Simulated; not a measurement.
# 1 ML Co on Nb(001), 2 substrate layers: parallel and opposed starts

Wanted: the moments of 1 ML Co on Nb(001), 2 substrate layers and the energy of each order that was tried.

Program: an electronic-structure code. Level of theory: PBE; plane-wave spin-polarised DFT, collinear, PAW, relaxation of atoms; PAW set soft_1. Results are calculated unless marked as measured.

## 1. Starting point

The cell holds 3 atoms: 2 Nb and 1 Co. Its edges and angles: a = 3.328 Å, b = 3.328 Å, c = 16.969 Å, α = 90.0°, β = 90.0°, γ = 90.0°. pseudomorphic film on a typed substrate lattice, hard-sphere layer spacings, unrelaxed, 14 A of vacuum. Vacuum lies along c.

## 2. A first, coarse relaxation

The atoms that the input leaves free are moved downhill until their forces fall under the threshold; the cell stays fixed.

Input file input.yaml:

```yaml
crystal:
  lattice:
    - [3.3279, 0.0, 0.0]
    - [0.0, 3.3279, 0.0]
    - [0.0, 0.0, 16.969379]
  atoms:
    - { symbol: Nb, position: [0.0, 0.0, 0.412508] }
    - { symbol: Nb, position: [0.5, 0.5, 0.510564] }
    - { symbol: Co, position: [0.0, 0.0, 0.587492], spin: 2.0 }
magnetization:
  spin_polarized: true
kpoints:
  mp_grid: { grid: [8, 8, 1] }
hamiltonian:
  xc: pbe
  pseudopotentials: { kind: paw, paw: { folder: soft_1 } }
scf:
  occupations: { method: fermi_dirac, width: 0.05 }
  lower_state_search: "off"
relax:
  adjacent_minimum: "off"
  f_tol: 0.05
  max_steps: 40
```

Run with:

```sh
$ dft run input.yaml --threads 4 --pin off --max-ram 8192MiB --backend cpu --events-out ev --progress --plain --runs-dir out
```

Numbers of over 12 decimals in the logs are rounded to 6 here.

What it wrote:

```text
Engine: dft, aarch64-unknown-linux-gnu
Pseudopotentials: kind: paw
Pseudopotential: Nb, paw, valence charge 13, recommended cutoff 420 eV (normal), soft_1/Nb.paw
Pseudopotential: Co, paw, valence charge 17, recommended cutoff 420 eV (normal), soft_1/Co.paw
Functional definition: PBE
  parameter kappa = 0.804
  parameter beta = 0.066725
  exchange = pbe_x(kappa = kappa, mu = beta*pi^2/3)
  correlation = pbe_c(beta = beta)
Crystal: 3 atoms, lattice volume = 187.934 Å³
Basis set: ecut = 420 eV, 3705 PW (Γ), exchange–correlation on 48×48×240 points (8 copies of the dense FFT grid, shifted against one another)
Bands: 27, of which v1, the nominal top of the filled ones, is band 22 counted from 1 (21 counted from 0)
Symmetry: 8 space group operations
Space group: P4mm (ITA 99), of the structure as read, at distance tolerance 5.7e-5 Å
Magnetic group: BNS 99.163 (UNI 823), of the structure as read, at distance tolerance 5.7e-5 Å
k-points: 15 of 64
Non-local potential: Nb, projectors of the file, l = 0: 3, l = 1: 2, l = 2: 2, l = 3: 1
Non-local potential: Co, projectors of the file, l = 0: 3, l = 1: 2, l = 2: 3, l = 3: 1
PAW form: soft (Blöchl's): semilocal exchange-correlation on the pseudo side does not see the compensation charge
PAW one-centre angular grid: Nb, 590 points (default); XC on 64 Gauss nodes
PAW one-centre angular grid: Co, 590 points (default); XC on 64 Gauss nodes
Initial density: superposition of atomic densities (neutral atoms: chi_scale 0, normalization atom)
Starting moments: Σ|m| = 2 μB on 1 of 3 sites
Initial wavefunctions: pseudopotential atomic-orbital guess
Functional: x = pbe(κ = 0.804, μ = 0.219515), c = pbe(β = 0.066725)
SCF iter   1: F=—  HF=-14233.229803 eV  |F-HF|=—  |Δ(HF+E_count)|=         —  Δρ=1.26e-1 (↑3.52e-2 ↓1.26e-1)  dr2=9.03e1  dr2_m=4.33e0  M=0.595 μB ∫|m|=0.635 μB  β_m=0.30  ethr=3.10e-3  ⟨swp⟩=8.2  Hψ=3893  notcnv=0
preconditioner: auto → LDOS  [metal: Δε(μ)=0.014 eV  Ē_g=4.494 eV  σ=0.050 eV  W_gap=0.07  n_scr=30 (ndim 8)  ℏωp=11.8 eV  f_vac=0.591  D(μ)=3.33/eV (n_scr^D=8)]
spin=Collinear: LDOS preconditioning applied to the charge; magnetization (m = ρ↑ − ρ↓) channel mixes plain (no charge-response kernel on spin).
SCF iter   2: F=—  HF=-14228.317918 eV  |F-HF|=—  |Δ(HF+E_count)|=    4.91e0  Δρ=4.46e-2 (↑2.01e-2 ↓4.46e-2)  dr2=1.97e1  dr2_m=9.05e-1  M=0.659 μB ∫|m|=0.878 μB  β_m=0.30  ethr=3.10e-3  ⟨swp⟩=3.2  Hψ=1994  notcnv=0
SCF iter   3: F=—  HF=-14227.106319 eV  |F-HF|=—  |Δ(HF+E_count)|=    1.21e0  Δρ=2.00e-2 (↑1.69e-2 ↓2.00e-2)  dr2=2.83e0  dr2_m=2.90e-2  M=1.222 μB ∫|m|=1.488 μB  β_m=1.00  ethr=3.10e-3  ⟨swp⟩=2.7  Hψ=1561  notcnv=0  defer=2
SCF iter   4: F=—  HF=-14227.280986 eV  |F-HF|=—  |Δ(HF+E_count)|=   1.75e-1  Δρ=3.76e-2 (↑1.09e-2 ↓3.76e-2)  dr2=7.11e0  dr2_m=3.84e-1  M=0.707 μB ∫|m|=1.055 μB  β_m=0.30  ethr=3.10e-3  ⟨swp⟩=2.0  Hψ=1264  notcnv=0
SCF iter   5: F=—  HF=-14227.279970 eV  |F-HF|=—  |Δ(HF+E_count)|=   1.02e-3  Δρ=4.30e-2 (↑1.61e-2 ↓4.30e-2)  dr2=1.36e1  dr2_m=3.62e-1  M=1.535 μB ∫|m|=1.935 μB  β_m=1.00  ethr=3.10e-3  ⟨swp⟩=2.3  Hψ=1400  notcnv=0
SCF iter   6: F=—  HF=-14227.020699 eV  |F-HF|=—  |Δ(HF+E_count)|=   2.59e-1  Δρ=1.02e-2 (↑1.02e-2 ↓2.64e-3)  dr2=2.68e-1  dr2_m=5.83e-2  M=1.377 μB ∫|m|=1.776 μB  β_m=0.30  ethr=3.10e-3  ⟨swp⟩=2.0  Hψ=1036  notcnv=1
SCF iter   7: F=—  HF=-14227.071023 eV  |F-HF|=—  |Δ(HF+E_count)|=   5.03e-2  Δρ=7.41e-3 (↑7.41e-3 ↓1.53e-3)  dr2=1.71e-1  dr2_m=2.95e-2  M=1.386 μB ∫|m|=1.784 μB  β_m=0.30  ethr=6.23e-4  ⟨swp⟩=1.5  Hψ=963  notcnv=0
Mixer restart at iter 7: flushing history
spin-set hold released at iteration 7 (site moments contracting): the magnetisation degrees of freedom join the quasi-Newton model from the next iteration; the mixer history was flushed
SCF iter   8: F=—  HF=-14227.094488 eV  |F-HF|=—  |Δ(HF+E_count)|=   2.35e-2  Δρ=5.51e-3 (↑5.51e-3 ↓1.20e-3)  dr2=1.37e-1  dr2_m=1.28e-2  M=1.408 μB ∫|m|=1.803 μB  β_m=0.65  ethr=3.99e-4  ⟨swp⟩=1.0  Hψ=819  notcnv=0
SCF iter   9: F=—  HF=-14227.121631 eV  |F-HF|=—  |Δ(HF+E_count)|=   2.71e-2  Δρ=3.34e-3 (↑1.39e-3 ↓3.34e-3)  dr2=5.91e-2  dr2_m=3.44e-3  M=1.539 μB ∫|m|=1.911 μB  β_m=0.82  ethr=3.18e-4  ⟨swp⟩=1.8  Hψ=877  notcnv=0
SCF iter  10: F=—  HF=-14227.124522 eV  |F-HF|=—  |Δ(HF+E_count)|=   2.89e-3  Δρ=1.34e-3 (↑1.34e-3 ↓8.29e-4)  dr2=1.37e-2  dr2_m=8.91e-4  M=1.647 μB ∫|m|=1.999 μB  β_m=0.79  ethr=1.37e-4  ⟨swp⟩=2.0  Hψ=1127  notcnv=0
SCF iter  11: F=—  HF=-14227.127658 eV  |F-HF|=—  |Δ(HF+E_count)|=   3.14e-3  Δρ=1.76e-3 (↑1.26e-3 ↓1.76e-3)  dr2=1.39e-2  dr2_m=1.03e-3  M=1.782 μB ∫|m|=2.119 μB  β_m=0.74  ethr=3.19e-5  ⟨swp⟩=2.0  Hψ=1253  notcnv=0
SCF iter  12: F=—  HF=-14227.129478 eV  |F-HF|=—  |Δ(HF+E_count)|=   1.82e-3  Δρ=1.17e-3 (↑6.33e-4 ↓1.17e-3)  dr2=2.89e-3  dr2_m=7.42e-4  M=1.906 μB ∫|m|=2.235 μB  β_m=0.87  ethr=3.19e-5  ⟨swp⟩=2.1  Hψ=1166  notcnv=0
SCF iter  13: F=—  HF=-14227.130687 eV  |F-HF|=—  |Δ(HF+E_count)|=   1.21e-3  Δρ=7.02e-4 (↑4.26e-4 ↓7.02e-4)  dr2=1.27e-3  dr2_m=2.51e-4  M=1.965 μB ∫|m|=2.292 μB  β_m=0.94  ethr=6.73e-6  ⟨swp⟩=2.1  Hψ=1124  notcnv=0
SCF iter  14: F=—  HF=-14227.131301 eV  |F-HF|=—  |Δ(HF+E_count)|=   6.14e-4  Δρ=2.35e-4 (↑2.35e-4 ↓2.29e-4)  dr2=2.86e-4  dr2_m=3.11e-5  M=2.031 μB ∫|m|=2.359 μB  β_m=0.84  ethr=2.96e-6  ⟨swp⟩=2.1  Hψ=1307  notcnv=0
SCF iter  15: F=—  HF=-14227.131401 eV  |F-HF|=—  |Δ(HF+E_count)|=   9.97e-5  Δρ=1.62e-4 (↑1.62e-4 ↓1.48e-4)  dr2=1.32e-4  dr2_m=4.36e-6  M=2.078 μB ∫|m|=2.408 μB  β_m=0.72  ethr=6.65e-7  ⟨swp⟩=2.1  Hψ=1335  notcnv=0
SCF iter  16: F=-14227.131402 eV  HF=-14227.131397 eV  |F-HF|=4.93e-6  |Δ(HF+E_count)|=   3.59e-6  Δρ=6.23e-5 (↑6.23e-5 ↓4.20e-5)  dr2=6.73e-6  dr2_m=3.29e-6  M=2.079 μB ∫|m|=2.411 μB  ethr=1.45e-7  ⟨swp⟩=3.0  Hψ=3064  notcnv=0
SCF 1 converged in 16 iterations: F = -14227.131402 eV  dr2 = 6.73e-6
[...]
relax step   1: F+E_penalty+E_count = -14227.13140225 eV  Δ(F+E_penalty+E_count) = +0.000e0 eV  max|allowed force component| = 1.101e0 eV/Å  Δτ_max = 0.0000 Å  (16 SCF iters, dr2 threshold 6.25e-5 eV, accepted)
[...]
relax step   2: F+E_penalty+E_count = -14227.43221025 eV  Δ(F+E_penalty+E_count) = -3.008e-1 eV  max|allowed force component| = 1.041e0 eV/Å  Δτ_max = 0.1950 Å  (24 SCF iters, dr2 threshold 7.57e-5 eV, accepted)
[...]
relax step   4: F+E_penalty+E_count = -14227.52634587 eV  Δ(F+E_penalty+E_count) = -8.672e-2 eV  max|allowed force component| = 1.482e-1 eV/Å  Δτ_max = 0.0844 Å  (8 SCF iters, dr2 threshold 1.00e-4 eV, accepted)
[...]
relax step   5: F+E_penalty+E_count = -14227.52787459 eV  Δ(F+E_penalty+E_count) = -1.529e-3 eV  max|allowed force component| = 2.950e-2 eV/Å  Δτ_max = 0.0143 Å  (12 SCF iters, accepted)
SCF converged after 12 iterations
Magnetization: 0.0000 μB (21.5000 up, 21.5000 down)
Absolute magnetization: 0.0000 μB (∫|ρ↑−ρ↓|, with the PAW one-centre terms)
Spin contamination: 0.0000 ħ² per cell (⟨S²⟩ above its minimum at these occupations)
Per-site moments (μB) at R_I (Å): [(4.390370857128825e-6, 1.018093), (-5.243323767518899e-6, 1.045240), (9.74908632784661e-6, 1.018093)]
Free energy (F): -14227.527875 eV
Harris-Foulkes:  -14227.527875 eV  (|F-HF|=1.76e-10)
Internal energy: -14227.492927 eV  (E = F + TS)
E sigma→0 (E₀):  -14227.510401 eV
Entropy (-TS):   -0.034947 eV (-11.649 meV/atom)
Fermi energy:    1.604122 eV
--- Per-component energies (eV) ---
  E_band       = -1094.312431
  E_kinetic    = 1035.572541
  E_local      = -30462.822424  (includes V_loc(G=0)·N_el)
  E_nonlocal   = 630.102766
  E_hartree    = 14507.762011
  E_xc         = -419.722648
  E_vxc        = -514.542732  (∫ρ·V_xc dr)
  E_paw        = -7740.184584  (= ΣΔE_a)
  E_vpaw       = -798.145515  (= ΣTr[D̂ρ^β])
  E_aug_tail   = 0.000077  (compensation charges beyond the density's cutoff)
  E_ewald      = 8221.799332
  E_smearing   = -0.034947  (= −TS)
  E_closure    = 0.000000  (closes the sum)
  Σ components = -14227.527875   (vs F -14227.527875, Δ=0.00e0)
--- Forces (eV/Å), atoms counted from 1 ---
  atom   1  Nb     0.00000000     0.00000000    -0.01483039
  atom   2  Nb    -0.00000000     0.00000000     0.02949392
  atom   3  Co     0.00000000     0.00000000    -0.01467723
  max |Σ_I F_I| component: 1.37e-5 eV/Å
--- Relaxed structure (5 steps of the walk, 5 accepted, 0 SCFs on fresh bases) ---
  F+E_penalty+E_count = -14227.52787459 eV   max|allowed force component| = 2.950e-2 eV/Å
  atoms:
    - { symbol: Nb, position: [0, 0.0, 0.425019] }
    - { symbol: Nb, position: [0.5, 0.5, 0.515081] }
    - { symbol: Co, position: [0, 0.0, 0.570464] }
```

The job ended after 19 s (4 threads of Arm Neoverse V2, shared host; peak memory 0.51 GiB).

Step by step:

```
step  energy less that of the first step (eV)  largest force component (eV/Å)
   1                                   0.0000                          1.1006
   2                                  -0.3008                          1.0415
   3                                  -0.3082                          1.2557
   4                                  -0.3949                          0.1482
   5                                  -0.3965                          0.0295
```

The run keeps the 8 symmetry operations that it works with, so distortions that break them were not tested.

The atoms that moved most (Å):

```
atom     dx     dy      dz  length
 Co3  0.000  0.000  -0.289   0.289
 Nb1  0.000  0.000   0.212   0.212
 Nb2  0.000  0.000   0.077   0.077
```

Final coordinates:

```
Nb Co
1.0
     3.32790    0.00000    0.00000
     0.00000    3.32790    0.00000
     0.00000    0.00000   16.96938
Nb Co
2 1
Direct
  0.00000 0.00000 0.42502
  0.50000 0.50000 0.51508
  0.00000 0.00000 0.57046
```

The relaxation ends 132 meV an atom lower, with a largest force component of 0.029 eV/Å.

## 3. Relaxation

Starting from the last geometry, the atoms are relaxed further.

input.yaml, the sections that differ from step 2:

```yaml
crystal:
  lattice:
    - [3.3279, 0.0, 0.0]
    - [0.0, 3.3279, 0.0]
    - [0.0, 0.0, 16.969379]
  atoms:
    - { symbol: Nb, position: [0.0, 0.0, 0.42501942] }
    - { symbol: Nb, position: [0.5, 0.5, 0.51508055] }
    - { symbol: Co, position: [0.0, 0.0, 0.57046403], spin: 2.0 }
kpoints:
  mp_grid: { grid: [10, 10, 1] }
relax:
  adjacent_minimum: "off"
  f_tol: 0.01
  max_steps: 60
# magnetization, hamiltonian, scf: as in step 2
```

What it wrote:

```text
[...]
Crystal: 3 atoms, lattice volume = 187.934 Å³
Basis set: ecut = 420 eV, 3705 PW (Γ), exchange–correlation on 48×48×240 points (8 copies of the dense FFT grid, shifted against one another)
Bands: 27, of which v1, the nominal top of the filled ones, is band 22 counted from 1 (21 counted from 0)
Symmetry: 8 space group operations
[...]
k-points: 21 of 100
[...]
Starting moments: Σ|m| = 2 μB on 1 of 3 sites
[...]
SCF iter   1: F=—  HF=-14233.554615 eV  |F-HF|=—  |Δ(HF+E_count)|=         —  Δρ=1.16e-1 (↑3.28e-2 ↓1.16e-1)  dr2=7.29e1  dr2_m=3.70e0  M=0.932 μB ∫|m|=0.964 μB  β_m=0.30  ethr=3.10e-3  ⟨swp⟩=8.4  Hψ=5868  notcnv=0
[...]
SCF iter  15: F=—  HF=-14227.514224 eV  |F-HF|=—  |Δ(HF+E_count)|=   2.34e-3  Δρ=4.39e-3 (↑3.63e-3 ↓4.39e-3)  dr2=1.74e-3  dr2_m=2.77e-2  M=0.301 μB ∫|m|=0.507 μB  β_m=0.30  ethr=8.65e-7  ⟨swp⟩=2.0  Hψ=1521  notcnv=0
[...]
spin-set hold released at iteration 15 (site moments' squared step at or under half its running peak, from the soft ceiling on): the magnetisation degrees of freedom join the quasi-Newton model from the next iteration; the mixer history was flushed
SCF iter  16: F=—  HF=-14227.516216 eV  |F-HF|=—  |Δ(HF+E_count)|=   1.99e-3  Δρ=4.09e-3 (↑3.34e-3 ↓4.09e-3)  dr2=2.02e-3  dr2_m=2.38e-2  M=0.282 μB ∫|m|=0.474 μB  β_m=0.18  ethr=8.65e-7  ⟨swp⟩=2.0  Hψ=1498  notcnv=0
[...]
SCF iter  29: F=-14227.528736 eV  HF=-14227.528736 eV  |F-HF|=1.02e-8  |Δ(HF+E_count)|=   1.20e-8  Δρ=1.49e-6 (↑1.49e-6 ↓1.26e-6)  dr2=1.41e-8  dr2_m=5.59e-10  M=0.000 μB ∫|m|=0.000 μB  ethr=5.26e-11  ⟨swp⟩=1.2  Hψ=3212  notcnv=0
[...]
SCF 1 converged in 29 iterations: F = -14227.528736 eV  dr2 = 1.41e-8
[...]
relax step   1: F+E_penalty+E_count = -14227.52873634 eV  Δ(F+E_penalty+E_count) = +0.000e0 eV  max|allowed force component| = 1.231e-1 eV/Å  Δτ_max = 0.0000 Å  (29 SCF iters, dr2 threshold 2.50e-6 eV, accepted)
[...]
relax step   2: F+E_penalty+E_count = -14227.52970359 eV  Δ(F+E_penalty+E_count) = -9.673e-4 eV  max|allowed force component| = 5.273e-2 eV/Å  Δτ_max = 0.0141 Å  (10 SCF iters, dr2 threshold 9.47e-7 eV, accepted)
[...]
relax step   4: F+E_penalty+E_count = -14227.52987582 eV  Δ(F+E_penalty+E_count) = -1.391e-5 eV  max|allowed force component| = 7.950e-4 eV/Å  Δτ_max = 0.0012 Å  (10 SCF iters, accepted)
SCF converged after 10 iterations
Magnetization: 0.0000 μB (21.5000 up, 21.5000 down)
Absolute magnetization: 0.0000 μB (∫|ρ↑−ρ↓|, with the PAW one-centre terms)
[...]
Per-site moments (μB) at R_I (Å): [(2.7671455964512834e-6, 1.022219), (-8.698010335249441e-7, 1.043694), (7.382124862961462e-6, 1.022219)]
Free energy (F): -14227.529876 eV
[...]
Internal energy: -14227.493319 eV  (E = F + TS)
E sigma→0 (E₀):  -14227.511598 eV
Entropy (-TS):   -0.036556 eV (-12.185 meV/atom)
Fermi energy:    1.606824 eV
[...]
--- Forces (eV/Å), atoms counted from 1 ---
  atom   1  Nb    -0.00000000     0.00000000    -0.00080362
  atom   2  Nb     0.00000000     0.00000000     0.00006242
  atom   3  Co    -0.00000000     0.00000000     0.00071538
  max |Σ_I F_I| component: 2.58e-5 eV/Å
--- Relaxed structure (4 steps of the walk, 4 accepted, 0 SCFs on fresh bases) ---
  F+E_penalty+E_count = -14227.52987582 eV   max|allowed force component| = 7.950e-4 eV/Å
  atoms:
    - { symbol: Nb, position: [0, 0.0, 0.424427] }
    - { symbol: Nb, position: [0.5, 0.5, 0.515676] }
    - { symbol: Co, position: [0, 0.0, 0.570461] }
```

The job ended after 21 s (4 threads; peak memory 0.54 GiB).

The steps of the relaxation:

```
step  energy less that of the first step (eV)  largest force component (eV/Å)
   1                                   0.0000                          0.1231
   2                                  -0.0010                          0.0527
   3                                  -0.0011                          0.0136
   4                                  -0.0011                          0.0008
```

The run keeps the 8 symmetry operations that it works with, so distortions that break them were not tested.

The atoms that moved most (Å):

```
atom     dx     dy      dz  length
 Nb2  0.000  0.000   0.010   0.010
 Nb1  0.000  0.000  -0.010   0.010
```

The relaxed structure:

```xyz
3
Lattice="3.3279 0.0000 0.0000 0.0000 3.3279 0.0000 0.0000 0.0000 16.9694" Properties=species:S:1:pos:R:3
Nb    0.0000    0.0000    7.2023
Nb    1.6640    1.6640    8.7507
Co    0.0000    0.0000    9.6804
```

The relaxation ends 0.4 meV an atom lower, with a largest force component of 8.0e-4 eV/Å.

[end of part 1 of 2]

[Logs and program files are shortened in this print: banners, set-up blocks, solver, clock and traceback lines can be left out without a mark of their own.]

[Logs are printed without paths, hosts, clocks, repeated set-up lines and the standing remarks that a program may print on its own settings, such as how far it seeks lower states.]

[Hosts, paths, dates, database ids (printed as entryN), source tags and the programs' standing remarks are cut or masked in the printed files.]

[Where a cell is said to come from a database of computed structures, the database is the Materials Project.]
